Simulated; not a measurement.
# Ba5Sr3Si8 (Sr on 38 % of the Ba sites, one arrangement): unfolded bands, part 3 of 3

Wanted: the spectral function A(k,E) of Ba5Sr3Si8 (Sr on 38 % of the Ba sites, one arrangement) along the parent's path.

DFT, PBE, plane-wave PAW, default files, scalar-relativistic (the session's first sound run).

So far: The structure; Relaxing the atoms; Unfolding onto the small cell.

The structure was built from a prototype and need not be the compound's stable phase.

### Step 3. Unfolding onto the small cell (continued)

Valence density in the ac plane of the conventional cell at fractional y = 0.000, with atoms of Ba and Sr and Si within 0.2 Å of it. It is the smooth field of the valence electrons, not physical close to the nuclei.

Ten even steps from '0' (0.0 e/Å³) to '9' (2.5 e/Å³), each cell a mean:
```
11000012210000000000111100001221000000000011
01000244520000000001100100024453000000000110
01001431430000000001100100143143000000000100
10001433420000000001111000143342000000000111
00001354200000000000000000134420000000000000
00000111000000000000000000011100000000000000
00000000000100000000000000000000110000000000
00000000011110000122100000000001111000023310
00000000110010002445300000000011001000389820
00000000100010014314300000000010011001697920
00000000111100014334200000000011110001699500
00000000000000013442000000000000000000243100
00000000000000001110000000000000000000000000
10000000000000000000001000000000000000000001
```
Columns run along a (18.9 Å), rows up along c (6.4 Å), edges of the conventional cell, whose origin can differ from the input's. Atoms in or near the plane, at fractional coordinates: Ba at (0.41, 0.29), Sr at (0.91, 0.31), Ba at (0.66, 0.78), Ba at (0.16, 0.78), Si at (0.49, 0.84), Si at (0.98, 0.85), Si at (0.73, 0.34), Si at (0.23, 0.34).

Electrostatic potential energy in the ac plane of the conventional cell at fractional y = 0.000, with atoms of Ba and Sr and Si within 0.2 Å of it. With pseudopotentials it is smooth inside the atoms' cores, unlike the true potential.

Ten even steps from '0' (-48 eV) to '9' (11 eV), each cell a mean:
```
47999976689999999999754799997668999999999974
06999643368999999998300599964335899999999720
27998421258999999997101699842125899999999610
79997322368999999998436899732236999999999854
99997534689999999999889999853468999999999989
99998777899999999999999999887789999999999999
99999999999999999999999999999999999999998899
99999999975589998766799999999997458999875689
99999999720169996323589999999972016998610168
99999999600279974212589999999960027998200069
99999999743699973223699999999974479997200389
99999999988999985446899999999998899998656899
99999999999999988788999999999999999999889999
89999999999999999999999999999999999999999999
```
Columns run along a (18.9 Å; values clipped at the 3rd and 97th percentile), rows up along c (6.4 Å), edges of the conventional cell, whose origin can differ from the input's. Atoms in or near the plane, at fractional coordinates: Ba at (0.41, 0.29), Sr at (0.91, 0.31), Ba at (0.66, 0.78), Ba at (0.16, 0.78), Si at (0.49, 0.84), Si at (0.98, 0.85), Si at (0.73, 0.34), Si at (0.23, 0.34).

ELF in the ac plane of the conventional cell at fractional y = 0.000, with atoms of Ba and Sr and Si within 0.2 Å of it. It is the smooth field of the valence electrons, not physical close to the nuclei.

Ten even steps from '0' (0.04) to '9' (0.90), each cell a mean:
```
79851268751000000269988985126875100000148997
47732787884000001599754773278788400000269965
36414930595000002699533651493059500000269953
55216832782010002699645521683278200000269964
42005988831342102577765310599873134211257875
21002675326875311233332100267523688531123332
00000111489998510121100000011148999852001100
00000136998898413788510000013799889851268730
00001379965477228868840000147996547731787871
00001489943364159305950001258984336513842871
12211489854552168327720121248985455204977830
66422368776531059987314542236776643102787313
98742233333210026752258875222333221000121258
99862011100000001114799996201110000000013799
```
Columns run along a (18.9 Å), rows up along c (6.4 Å), edges of the conventional cell, whose origin can differ from the input's. Atoms in or near the plane, at fractional coordinates: Ba at (0.41, 0.29), Sr at (0.91, 0.31), Ba at (0.66, 0.78), Ba at (0.16, 0.78), Si at (0.49, 0.84), Si at (0.98, 0.85), Si at (0.73, 0.34), Si at (0.23, 0.34).

The spectra weight each projected shell by its atomic cross section (Dirac–Hartree–Slater) and angular factor, for linear light with the analyser at 0° from the polarisation. Broadening, on top of any smearing of the DOS itself: a Gaussian of 0.3 eV and a Lorentzian of 0.2 eV plus 0.05 times the binding energy (full widths), Fermi edge at 20 K. Curves are cut 10 eV under the photon energy, above any shell that the free atom's threshold puts out of reach, or at the lower edge of the window: 11.2 eV at 21.2 eV, 29.8 eV at 100 eV, 29.8 eV at 600 eV, 29.8 eV at 1486.7 eV and 29.8 eV at 5414.7 eV. A star in tables and legends marks shells that hold the states left over by the projection (3.3 % of the filled ones), a stand-in for orbitals that the files don't project on. Dipole terms alone, which is rough above 3 keV; no background, satellites or final-state effects.

Share of each shell in the spectrum's area (%), by photon energy:

| shell | 21.2 eV | 100 eV | 600 eV | 1486.7 eV | 5414.7 eV |
| --- | --- | --- | --- | --- | --- |
| Sr 4p | 0.0 | 8.3 | 34.0 | 32.1 | 21.0 |
| Ba 5s | 0.0 | 13.3 | 12.6 | 14.2 | 23.2 |
| Ba 5p | 0.0 | 10.1 | 33.5 | 42.0 | 48.3 |
| Si 3s | 16.3 | 23.2 | 10.3 | 7.6 | 5.5 |
| Si 3p | 25.6 | 43.5 | 7.0 | 2.0 | 0.3 |
| Sr 4d* | 20.9 | 0.2 | 0.7 | 0.3 | 0.0 |
| Ba 5d* | 35.1 | 0.2 | 1.2 | 1.0 | 0.4 |

Cross sections used, in Mb an electron:

| shell | 21.2 eV | 100 eV | 600 eV | 1486.7 eV | 5414.7 eV |
| --- | --- | --- | --- | --- | --- |
| Sr 4p | - | 0.056 | 0.0094 | 0.0018 | 7.3e-5 |
| Ba 5s | - | 0.064 | 0.0064 | 0.0014 | 1.3e-4 |
| Ba 5p | - | 0.047 | 0.0059 | 0.0014 | 9.2e-5 |
| Si 3s | 0.13 | 0.076 | 0.0037 | 5.3e-4 | 2.1e-5 |
| Si 3p | 0.15 | 0.070 | 0.0013 | 8.8e-5 | 1.1e-6 |
| Sr 4d* | 2.5 | 0.023 | 0.0030 | 2.4e-4 | 2.6e-6 |
| Ba 5d* | 2.4 | 0.0080 | 0.0030 | 4.6e-4 | 1.1e-5 |

States with weight above 0.08 nearest the zero at Γ of the zone, within the window kept, -9.0 to 3.3 eV (levels that the program groups as degenerate share a row):

| E (eV) | weight, total |
| --- | --- |
| -2.08 | 0.95 |
| -1.92 | 0.70 |
| -1.82 | 0.98 |
| -1.33 | 0.24 |
| -0.63 | 0.98 |
| 1.16 | 0.58 |
| 1.23 | 0.94 |
| 1.36 | 0.42 |
| 2.15 | 0.90 |
| 2.71 | 0.94 |

States with weight above 0.08 nearest the zero at Y of the zone, within the window kept, -9.0 to 3.3 eV (levels that the program groups as degenerate share a row):

| E (eV) | weight, total |
| --- | --- |
| -1.96 | 0.97 |
| -1.92 | 0.99 |
| -1.17 | 0.87 |
| -0.81 | 0.08 |
| -0.36 | 0.98 |
| -0.19 | 0.96 |
| 1.69 | 0.95 |
| 1.75 | 0.90 |
| 2.08 | 0.80 |
| 2.13 | 0.14 |

States with weight above 0.08 nearest the zero at C0 of the zone, within the window kept, -9.0 to 3.3 eV (levels that the program groups as degenerate share a row):

| E (eV) | weight, total |
| --- | --- |
| -1.12 | 0.53 |
| -1.09 | 0.42 |
| -0.96 | 0.89 |
| 0.45 | 0.09 |
| 0.65 | 0.11 |
| 0.74 | 0.80 |
| 0.91 | 0.65 |
| 1.16 | 0.33 |
| 1.80 | 0.11 |
| 1.80 | 0.40 |

States with weight above 0.08 nearest the zero at Σ0 of the zone, within the window kept, -9.0 to 3.3 eV (levels that the program groups as degenerate share a row):

| E (eV) | weight, total |
| --- | --- |
| -1.12 | 0.53 |
| -1.09 | 0.42 |
| -0.96 | 0.89 |
| 0.45 | 0.09 |
| 0.65 | 0.11 |
| 0.74 | 0.80 |
| 0.91 | 0.65 |
| 1.16 | 0.33 |
| 1.80 | 0.11 |
| 1.80 | 0.40 |

The largest force component on a free atom is 0.014 eV/Å, so the atoms are at rest for these settings too. At the Fermi level the DOS is 4.79 states/eV a cell.

### Step 4. With spin–orbit coupling

This step: DFT, PBE, plane-wave PAW, default files, with spin-orbit coupling.

Spin–orbit coupling splits and shifts levels of heavy atoms, so the bands are solved again with spinors.

input.yaml

```yaml
crystal:
  lattice:
    - [2.476875, 5.8521875, 0.0]
    - [0.0, 0.0, 8.19375]
    - [7.430625, -5.8521875, 4.096875]
  atoms:
    - { symbol: Sr, position: [0.8019510578, 0.0894067697, 0.0679591238] }
    - { symbol: Sr, position: [0.8019510578, 0.5926341066, 0.0679591238] }
    - { symbol: Ba, position: [0.2818651311, 0.3386464085, 0.5715480628] }
    - { symbol: Ba, position: [0.2818651311, 0.8398055287, 0.5715480628] }
    - { symbol: Ba, position: [0.7125965676, 0.1609410996, 0.4281178008] }
    - { symbol: Sr, position: [0.693210667, 0.6585413258, 0.4329173485] }
    - { symbol: Ba, position: [0.2167607967, 0.411017043, 0.9279659139] }
    - { symbol: Ba, position: [0.2185535778, 0.9108932908, 0.9282134185] }
    - { symbol: Si, position: [0.3412257495, 0.0129991145, 0.2184240567] }
    - { symbol: Si, position: [0.3412257495, 0.5185768288, 0.2184240567] }
    - { symbol: Si, position: [0.837366651, 0.2664134215, 0.721605133] }
    - { symbol: Si, position: [0.837366651, 0.7619814455, 0.721605133] }
    - { symbol: Si, position: [0.1609018441, 0.2373431573, 0.2753136854] }
    - { symbol: Si, position: [0.1522248848, 0.7349312547, 0.2801374906] }
    - { symbol: Si, position: [0.6578170508, 0.482771894, 0.7844562119] }
    - { symbol: Si, position: [0.6631174325, 0.9830973111, 0.7838053778] }
kpoints:
  mp_grid: { grid: [6, 4, 4] }
scf:
  occupations: { method: fermi_dirac, width: 0.05 }
  n_extra_bands: 48
hamiltonian:
  xc: pbe
  pseudopotentials: { kind: paw_fr }
output:
  forces: true
  stress: true
  eigenstates:
    kpoints:
      - [0.0, 0.0, 0.0]
      - [0.08333333, 0.0, -0.08333333]
      - [0.16666667, 0.0, -0.16666667]
      - [0.25, 0.0, -0.25]
      - [0.33333333, 0.0, -0.33333333]
      - [0.41666667, 0.0, -0.41666667]
      # [... 34 more points ...]
      - [-0.46579717, 0.0, 0.1026085]
      - [0.5, 0.0, 0.0]
    e_range: [-9.0, 4.0]
    unfold: { supercell_matrix: [[0, 1, 0], [0, 0, 2], [2, 1, 1]] }
magnetization:
  noncollinear: true
  spin_orbit: true
```

Command:

```sh
> dft run input.yaml --threads 4 --pin off --max-ram 12288MiB --backend cpu --events-out ev --progress --plain --runs-dir out
```

Numbers of over 12 decimals in the logs are rounded to 6 here.

What it wrote:

```text
[...]
non-collinear run that drives no moment, with spin-orbit: no starting moment large enough to seed its density (crystal.atoms[].spin), no starting occupations that ask for one, no magnetisation constraint and no magnetic field, so the semilocal B_xc is pinned to zero
Crystal: 16 atoms, lattice volume = 475.078 Å³
Basis set: ecut = 420 eV, 9313 PW (Γ), exchange–correlation on 90×120×144 points (8 copies of the dense FFT grid, shifted against one another)
Bands: 160, of which v1, the nominal top of the filled ones, is band 112 counted from 1 (111 counted from 0)
Symmetry: 2 space group operations + 2 with time reversal
[...]
k-points: 34 of 96 (time reversal used)
Projection manifold: j_resolved (fully-relativistic pseudo-atomic orbitals)
[...]
SCF iter   1: F=—  HF=-45500.483353 eV  |F-HF|=—  |Δ(HF+E_count)|=         —  Δρ=2.04e-2  dr2=4.52e0  dr2_m=0.00e0 (ungated)  ethr=3.10e-3  |M|=0.00e0 ∫|m|=0.00e0 μB  |m|>n=0.0e0 m-floor=0.0e0 τ_xc=0.0e0  β_m=0.30  ⟨swp⟩=11.3  Hψ=31844  notcnv=0  defer=391
[...]
spin=Noncollinear: Kerker preconditioning applied to the charge; magnetization (m_x, m_y, m_z) channels mix plain (no charge-response kernel on spin).
SCF iter   2: F=—  HF=-45500.192204 eV  |F-HF|=—  |Δ(HF+E_count)|=   2.91e-1  Δρ=1.63e-2  dr2=3.07e0  dr2_m=0.00e0 (ungated)  ethr=3.10e-3  |M|=0.00e0 ∫|m|=0.00e0 μB  |m|>n=0.0e0 m-floor=0.0e0 τ_xc=0.0e0  β_m=0.54  ⟨swp⟩=1.0  Hψ=6256  notcnv=0  defer=514
[...]
SCF iter   9: F=-45499.640813 eV  HF=-45499.640813 eV  |F-HF|=3.37e-9  |Δ(HF+E_count)|=   1.16e-7  Δρ=1.62e-6  dr2=3.49e-8  dr2_m=0.00e0 (ungated)  ethr=8.93e-11  |M|=0.00e0 ∫|m|=0.00e0 μB  |m|>n=0.0e0 m-floor=0.0e0 τ_xc=0.0e0  ⟨swp⟩=15.8  Hψ=35087  notcnv=0
SCF 1 converged in 9 iterations: F = -45499.640813 eV  dr2 = 3.49e-8
[...]
SCF converged after 9 iterations
Magnetization: |M| = 0.0000 μB,  M = (+0.0000, +0.0000, +0.0000) μB
Absolute magnetization: 0.0000 μB (∫|m|)
  site 0: m = (+0.0000, +0.0000, +0.0000) μB, |m| = 0.0000 μB  (R = 1.35 Å)
  site 1: m = (+0.0000, +0.0000, +0.0000) μB, |m| = 0.0000 μB  (R = 1.35 Å)
  site 2: m = (+0.0000, +0.0000, +0.0000) μB, |m| = 0.0000 μB  (R = 1.39 Å)
  site 3: m = (+0.0000, +0.0000, +0.0000) μB, |m| = 0.0000 μB  (R = 1.39 Å)
  site 4: m = (+0.0000, +0.0000, +0.0000) μB, |m| = 0.0000 μB  (R = 1.39 Å)
  site 5: m = (+0.0000, +0.0000, +0.0000) μB, |m| = 0.0000 μB  (R = 1.36 Å)
  site 6: m = (+0.0000, +0.0000, +0.0000) μB, |m| = 0.0000 μB  (R = 1.38 Å)
  site 7: m = (+0.0000, +0.0000, +0.0000) μB, |m| = 0.0000 μB  (R = 1.38 Å)
  site 8: m = (+0.0000, +0.0000, +0.0000) μB, |m| = 0.0000 μB  (R = 1.03 Å)
  site 9: m = (+0.0000, +0.0000, +0.0000) μB, |m| = 0.0000 μB  (R = 1.03 Å)
  site 10: m = (+0.0000, +0.0000, +0.0000) μB, |m| = 0.0000 μB  (R = 1.02 Å)
  site 11: m = (+0.0000, +0.0000, +0.0000) μB, |m| = 0.0000 μB  (R = 1.02 Å)
  site 12: m = (+0.0000, +0.0000, +0.0000) μB, |m| = 0.0000 μB  (R = 1.03 Å)
  site 13: m = (+0.0000, +0.0000, +0.0000) μB, |m| = 0.0000 μB  (R = 1.03 Å)
  site 14: m = (+0.0000, +0.0000, +0.0000) μB, |m| = 0.0000 μB  (R = 1.02 Å)
  site 15: m = (+0.0000, +0.0000, +0.0000) μB, |m| = 0.0000 μB  (R = 1.03 Å)
Free energy (F): -45499.640813 eV
[...]
Internal energy: -45499.600424 eV  (E = F + TS)
E sigma→0 (E₀):  -45499.620619 eV
Entropy (-TS):   -0.040388 eV (-2.524 meV/atom)
Fermi energy:    8.257007 eV
[...]
--- Forces (eV/Å), atoms counted from 1 ---
  atom   1  Sr    -0.00366476     0.00293758     0.01036693
  atom   2  Sr    -0.00366476     0.00293758    -0.01036693
  atom   3  Ba    -0.00331544     0.00752946     0.00724455
  atom   4  Ba    -0.00331544     0.00752946    -0.00724455
  atom   5  Ba    -0.00578663     0.00411530    -0.00000000
  atom   6  Sr     0.00073285    -0.00493382    -0.00000000
  atom   7  Ba     0.00763807     0.00566084     0.00000000
  atom   8  Ba     0.00227667    -0.00102685     0.00000000
  atom   9  Si     0.00410029    -0.01216245     0.01090368
  atom  10  Si     0.00410029    -0.01216245    -0.01090368
  atom  11  Si    -0.01039383     0.00592985    -0.00088035
  atom  12  Si    -0.01039383     0.00592985     0.00088035
  atom  13  Si     0.00170631    -0.00082144    -0.00000000
  atom  14  Si    -0.00007403     0.00567719    -0.00000000
  atom  15  Si     0.00723953    -0.00277383     0.00000000
  atom  16  Si     0.01281425    -0.01437379    -0.00000000
  max |Σ_I F_I| component: 7.52e-6 eV/Å
--- Stress (GPa, compression-positive) ---
        0.382321       0.082545      -0.000000
        0.082545       0.930755       0.000000
       -0.000000       0.000000       0.387197
  P = ⅓ Tr σ = 0.5668 GPa (5.668 kbar)
--- Band table (eV; the first three rows and the last of 34) ---
  k-point 0: bands = [... 108 lower, 7.4330, 7.4330, 7.6275, 7.6275, 8.4312, 8.4312, 8.5640, 8.5640, ... 44 higher]
  k-point 1: bands = [... 108 lower, 7.5133, 7.5308, 7.7404, 7.7424, 8.3751, 8.3941, 8.5254, 8.5472, ... 44 higher]
  k-point 2: bands = [... 108 lower, 7.6638, 7.6638, 7.7750, 7.7750, 8.3784, 8.3784, 8.5238, 8.5238, ... 44 higher]
  k-point 33: bands = [... 108 lower, 7.8979, 7.9027, 8.1656, 8.1660, 8.4935, 8.4981, 8.6085, 8.6158, ... 44 higher]
```

The job ended after 12 min (4 threads of Intel Xeon Platinum 8375C at 2.90GHz (Ice Lake), shared host; peak memory 7.3 GiB; 48 min of CPU time).

Numbers from this step:

| Item | Value |
| --- | --- |
| free energy | -45499.6408 eV |
| energy at zero smearing | -45499.6206 eV |
| smearing term TS | 0.04039 eV |
| Fermi energy | 8.257 eV |
| pressure | 0.5668 GPa |

A(k,E), total over k along the path and E. Zero: Fermi level.

Ten even steps from '0' (0.0 eV⁻¹) to '9' (7.4 eV⁻¹), each cell a mean:
```
799988446543876533443112530130
445546753489876623434554353042
334574466688413364100121004329
544431013431345321000000112696
242112136431133453211125666666
013212651113310353356653111111
123466420012222223221100000000
322322254445432113211112344422
224433323432232223555665443356
887666432233358644565443111011
211112432211132311256555665445
000000023312310132210000112332
000000000122000011000000000000
000000001110000000000000000000
000000133223211000000000000000
333333200000123320000000000000
000000000000000012000000000000
000000000000000000200000000000
000000000000000000111000011112
000000000000000000046666666665
000000000000000000211111110000
000000000000000002100000000000
```
Columns: k along the path (Å⁻¹) from 0 to 3.84 (not evenly spaced); rows upwards: E (eV) from -8.7 to 3.25.

Peaks of A(k,E) at the labelled points: for each region the eleven nearest the zero at most, each over 6 % of that point's highest, and the highest may be left out; weight and spread sum the levels within three half widths or 0.3 eV, so near peaks share levels. Peaks of the spectral function, the first 40 of 49 rows:

| point | weight on | E (eV) | A (1/eV) | weight near the peak | rms spread of levels (eV) |
| --- | --- | --- | --- | --- | --- |
| Γ | total | -5.06 | 4.22 | 1.968 | 0 |
| Γ | total | -1.9 | 8.106 | 5.414 | 0.123 |
| Γ | total | -1.36 | 2.072 | 0.523 | 0.028 |
| Γ | total | -0.64 | 4.484 | 2.015 | 0.034 |
| Γ | total | 1.22 | 6.979 | 3.988 | 0.103 |
| Γ | total | 2.14 | 4.621 | 1.825 | 0.031 |
| Γ | total | 2.72 | 5.585 | 3.163 | 0.193 |
| Y | total | -5.28 | 4.104 | 1.915 | 0 |
| Y | total | -1.94 | 8.449 | 4.056 | 0.082 |
| Y | total | -1.16 | 4.471 | 2.1 | 0.131 |
| Y | total | -0.28 | 6.663 | 3.89 | 0.082 |
| Y | total | 0.8 | 0.855 | 0.164 | 0.089 |
| Y | total | 1.72 | 8.493 | 5.73 | 0.187 |
| Y | total | 2.06 | 5.662 | 5.614 | 0.175 |
| Y | total | 3 | 7.374 | 6.891 | 0.233 |
| C_0 | total | -4.52 | 4.164 | 1.918 | 0.005 |
| C_0 | total | -3 | 4.32 | 1.961 | 0.059 |
| C_0 | total | -2.16 | 4.657 | 2.069 | 0.031 |
| C_0 | total | -1.04 | 6.508 | 3.941 | 0.109 |
| C_0 | total | 0.76 | 5.497 | 3.982 | 0.179 |
| C_0 | total | 1.88 | 6.847 | 3.922 | 0.099 |
| C_0 | total | 2.9 | 6.882 | 4.085 | 0.138 |
| SIGMA_0 | total | -4.52 | 4.164 | 1.918 | 0.005 |
| SIGMA_0 | total | -3 | 4.32 | 1.961 | 0.059 |
| SIGMA_0 | total | -2.16 | 4.657 | 2.069 | 0.031 |
| SIGMA_0 | total | -1.04 | 6.508 | 3.941 | 0.109 |
| SIGMA_0 | total | 0.76 | 5.497 | 3.982 | 0.179 |
| SIGMA_0 | total | 1.88 | 6.847 | 3.922 | 0.099 |
| SIGMA_0 | total | 2.9 | 6.882 | 4.085 | 0.138 |
| Z | total | -7.36 | 8.237 | 3.974 | 0.024 |
| Z | total | -2.28 | 8.703 | 3.969 | 0.031 |
| Z | total | -1.62 | 8.803 | 4.167 | 0.084 |
| Z | total | 0.18 | 6.064 | 3.627 | 0.086 |
| Z | total | 2.82 | 6.736 | 3.654 | 0.082 |
| A_0 | total | -7.38 | 8.031 | 3.989 | 0.036 |
| A_0 | total | -2.54 | 7.486 | 4.025 | 0.063 |
| A_0 | total | -1.08 | 7.903 | 3.915 | 0.077 |
| A_0 | total | 0.84 | 7.838 | 3.736 | 0.052 |
| A_0 | total | 2.68 | 6.467 | 4.238 | 0.152 |
| E_0 | total | -7.38 | 8.031 | 3.989 | 0.036 |

Levels are drawn here with a half width of 0.15 eV, so heights of A(k,E) don't compare between steps with other widths.

### Step 5. What came out

```yaml
least_gap_of_the_main_run_on_its_meshes_and_path: under 0.05 eV or none
weight_of_the_stored_levels_near_the_edges_6_ev_each_way_at_most_held_by_levels_of_under_half_a_state: 19 %, in 17.5 levels a point
strongest_listed_peak_within_13_ev_of_the_zero_at_1486p7_ev: 8.8 eV binding, mostly Si 3s
strongest_listed_peak_within_13_ev_of_the_zero_at_21p2_ev: 0.7 eV binding, mostly Ba 5d*
```

In words: In Ba5Sr3Si8 (Sr on 38 % of the Ba sites, one arrangement), 59 % of the unfolded weight of the stored levels near the edges (6 eV each way at most) lies in levels of weight 0.8 or more, which follow one band of the small cell, and 19 % in levels under 0.5; close or degenerate levels can share a band's weight without a visible splitting, and the cell has no clear gap on its mesh. At 21.2 eV the valence spectrum has its highest listed peaks within 10.8 eV at 0.7 eV (Ba 5d*) and 2.0 eV (mixed, Si 3p leading). The shell named is the one with most of the intensity, cross sections included, not always the one with most states there. In the main run, from 1486.7 eV towards hard X-rays the Ba 5s share grows by 9 points, as its cross section falls more slowly with photon energy than those of the shells it gains on. Point labels of the unfolded spectra are those of the small cell's ideal zone; band tables of other cells use their own zones, and a strained cell shifts the points a little. In an ordered cell, fractional weights come from the new period, which folds the small cell's bands onto each other and mixes them.

[Logs are printed without paths, hosts, clocks, repeated set-up lines and the standing remarks that a program may print on its own settings, such as how far it seeks lower states.]

[Hosts, paths, dates, database ids (printed as entryN), source tags and the programs' standing remarks are cut or masked in the printed files.]

[Maps of the electrostatic potential energy from the program leave out the sawtooth potential of an applied field or a dipole correction, so their vacuum need not be flat; work functions include it.]
